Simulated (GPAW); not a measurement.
# Energy mapping worked by hand: 1 ML Cr on Ta(001), 3 substrate layers

Can a spin model with one coupling foretell the energy of a further order of 1 ML Cr on Ta(001), 3 substrate layers?

Method: LDA; plane waves with GPAW's PAW setups, scalar-relativistic, in GPAW 26.7.0.

## (1) The structure

The cell holds 4 atoms: 3 Ta and 1 Cr. Its edges and angles: a = 3.303 Å, b = 3.303 Å, c = 18.678 Å, α = 90.0°, β = 90.0°, γ = 90.0°. pseudomorphic film on the substrate's lattice, hard-sphere layer spacings, unrelaxed, 14 A of vacuum. Vacuum lies along c.

## (2) The parallel order

All energies count from this run.

order1.py

```python
import json
import numpy as np
from ase import Atoms
from ase.parallel import paropen, parprint
from gpaw import GPAW

atoms = Atoms(['Ta', 'Ta', 'Ta', 'Cr'],
    cell=[[3.30256, 0.0, 0.0],
         [0.0, 3.30256, 0.0],
         [0.0, 0.0, 18.677668]],
    scaled_positions=[[0.0, 0.0, 0.374779],
         [0.5, 0.5, 0.463188],
         [0.0, 0.0, 0.551598],
         [0.5, 0.5, 0.625221]],
    pbc=True,
    magmoms=[0.0, 0.0, 0.0, 2.5])
atoms.calc = GPAW(mode={'name': 'pw', 'ecut': 550},
    xc='LDA',
    kpts={'size': (8, 8, 1), 'gamma': True},
    occupations={'name': 'fermi-dirac', 'width': 0.1},
    convergence={'density': 1e-05, 'energy': 1e-05},
    maxiter=200,
    symmetry={'tolerance': 1e-4},
    txt='order1.txt')
e = atoms.get_potential_energy(force_consistent=True)
res = {'free_energy': e, 'energy_sigma0': atoms.get_potential_energy(), 'fermi_energy': atoms.calc.get_fermi_level()}
res['moments'] = atoms.get_magnetic_moments().tolist()
res['total'] = atoms.get_magnetic_moment()
parprint('site moments (muB):', np.round(res['moments'], 3))
parprint(f"total moment: {res['total']:.3f} muB")
parprint(f'free energy: {e:.6f} eV')
atoms.calc.write('order1.gpw')
n = atoms.calc.get_pseudo_density()
up, down = (atoms.calc.get_pseudo_density(spin=i) for i in (0, 1))
np.savez('grids.npz', density=n, spin=up - down)
with paropen('results.json', 'w') as f:
    json.dump(res, f)
```

Launch:

```console
$ OMP_NUM_THREADS=1 mpirun -n 4 gpaw python order1.py > order1.log
```

Output:

```text
site moments (muB): [ 0.128  0.012 -0.269  2.419]
total moment: 2.677 muB
free energy: -38.480238 eV

--- order1.txt ---
Input parameters:
  mode=PW(ecut=550),
  convergence={'density': 1e-05, 'energy': 1e-05},
  kpts=MonkhorstPack(size=(8, 8, 1), gamma=True),
  maxiter=200,
  occupations=Occupations(name='fermi-dirac', width=0.1),
  symmetry=Symmetry(tolerance=0.0001),
  xc=XC(name='LDA')

[...]
|         17 |        -1.208 |     1.000 |        -0.729 |     1.000 |
[...]
|         26 |         2.290 |     0.000 |         2.754 |     0.000 |
|         27 |         2.480 |     0.000 |         2.819 |     0.000 |
|         28 |         2.480 |     0.000 |         2.819 |     0.000 |
|        ... |               |           |               |           |
|         32 |         4.925 |     0.000 |         5.019 |     0.000 |

No gap
No difference between direct/indirect transitions

[key lines of the parts left out:]
Free energy:     -38.480238
Converged in 28 steps
dipole moment: (-23.808325, -23.808325, 0.020476)  # |e|*Ang
Fermi level: 1.146
```

Run time: 88 s. Hardware: 4 MPI ranks of Intel Xeon Platinum 8259CL at 2.50GHz (Skylake/Cascade Lake), shared host; peak memory 1.1 GiB; 5.8 min of CPU time.

Spin moment in the augmentation sphere by atom:

```
atom  spin moment in the augmentation sphere (μB)
 Ta1                                         0.13
 Ta2                                         0.01
 Ta3                                        -0.27
 Cr4                                         2.42
```

Read from the output:

```
magnetization : 2.677 μB
final state   : ferromagnetic
```

After 28 cycles the largest moment stands at 2.42 μB.

## (3) The orders used for the fit

The other orders were run with the same settings, on meshes that hold the same points. Free energies (smearing 0.1 eV, its entropy term included) are divided by the number of Cr atoms; q is in fractions of the reciprocal vectors of the first run's cell.

```
            order  atoms   mesh  free energy (eV)  eV per Cr  largest moment (μB)
              F +      4  8×8×1          -38.4802   -38.4802                 2.42
AF q=(0,1/2,0) +-      8  8×4×1          -76.8601   -38.4300                 2.51
```

## (4) Counting neighbours

With E = −Σ J e_i·e_j over ordered pairs of unit vectors, turning a neighbour from parallel to opposed costs 2J a Cr atom. So an order lies 2 Σ n J over the parallel one, n being the opposed neighbours in each shell.

```
shell  distance (Å)  neighbours  opposed in AF q=(0,1/2,0) +-  opposed in AF q=(1/2,1/2,0) +-
   J1          3.30           4                             2                               4
   J2          4.67           4                             4                               0
```

Only J1 is kept.

## (5) Solving

```
2 × 2 × J1 = +50.20 meV    (AF q=(0,1/2,0) +-)
J1 = +12.55 meV
```

## (6) The test

The couplings now give the orders that were left out:

```
2 × 4 × (+12.55) = +100.40 meV    (AF q=(1/2,1/2,0) +-)
```

The runs themselves:

```
              order  atoms   mesh  free energy (eV)  eV per Cr  largest moment (μB)  over the parallel order (meV)  foretold (meV)
AF q=(1/2,1/2,0) +-      8  4×8×1          -76.7575   -38.3788                 2.52                        +101.46         +100.40
```

## (7) Summary of results

```yaml
j1_cr_cr_at_3p30_a: 12.6 meV
largest_miss_on_the_orders_left_out: 1.1 meV
```

The model misses the order left out by 1.1 meV, 1.0 % of the span of the orders, so it holds on this test. The first dropped shell that the test feels is J2 at 4.67 Å. The site moments spread by 3.9 % over the orders. In a metal couplings reach far, and the mesh was not tested. The couplings are effective ones: further shells with opposed neighbours are folded into them or show in the miss. No mean-field temperature is given: it needs a model that holds, an unfrustrated order and couplings in all three dimensions.

[Logs and program files are shortened in this print: banners, set-up blocks, solver, clock and traceback lines can be left out without a mark of their own.]

[Logs are printed without paths, hosts, clocks, repeated set-up lines and the standing remarks that a program may print on its own settings, such as how far it seeks lower states.]

[Hosts, paths, dates, database ids (printed as entryN), source tags and the programs' standing remarks are cut or masked in the printed files.]

[Where a cell is said to come from a database of computed structures, the database is the Materials Project.]
